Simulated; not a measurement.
Records of electronic-structure calculations.

```
! title: Stack of 1T-SnSSe under honeycomb SnS, unshifted in a perpendicular field
! method: plane-wave DFT, PBE-D4, built-in PAW (and 4 further levels or steps)
! program: unnamed code
! settings of one run: cutoff 420 eV, 12×12×1 k-mesh, smearing width 0.02585 eV, 2 layers, stack of 1T-SnSSe under honeycomb SnS, unshifted
! cost: 12 runs, 11 min in all on 4 threads of Arm Neoverse N1, shared host (the runs of this entry)
! notes: The program’s warnings: dispersion switch in reach and xc potential rough in thin density. Semilocal functionals give gaps that are too small, and excitons are not included. The field series itself is without spin-orbit coupling.
! gap without field: 0.927 eV
! ionisation energy, upper face: 5.13 eV
! electron affinity, upper face: 4.20 eV
! step between the vacuum levels: -0.913 eV
! equivalent conductor thickness, atoms held: 9.14 Å
! equivalent conductor thickness, atoms relaxed: 9.26 Å
! largest split over 2k that stays linear in k at 0.2 V/Å: 0.275 eV Å
CELL_PARAMETERS angstrom
3.75951 0.00000 0.00000
-1.87975 3.25583 0.00000
0.00000 0.00000 25.35792
ATOMIC_POSITIONS crystal
Se 0.66667 0.33333 0.35492
Sn 0.00000 0.00000 0.41852
S 0.33333 0.66667 0.47580
S 0.66667 0.33333 0.58767
Sn 0.33333 0.66667 0.64508
```

[Logs are printed without paths, hosts, clocks, repeated set-up lines and the standing remarks that a program may print on its own settings, such as how far it seeks lower states.]

[Hosts, paths, dates, database ids (printed as entryN), source tags and the programs' standing remarks are cut or masked in the printed files.]

[Maps of the electrostatic potential energy from the program leave out the sawtooth potential of an applied field or a dipole correction, so their vacuum need not be flat; planar profiles and work functions include it.]
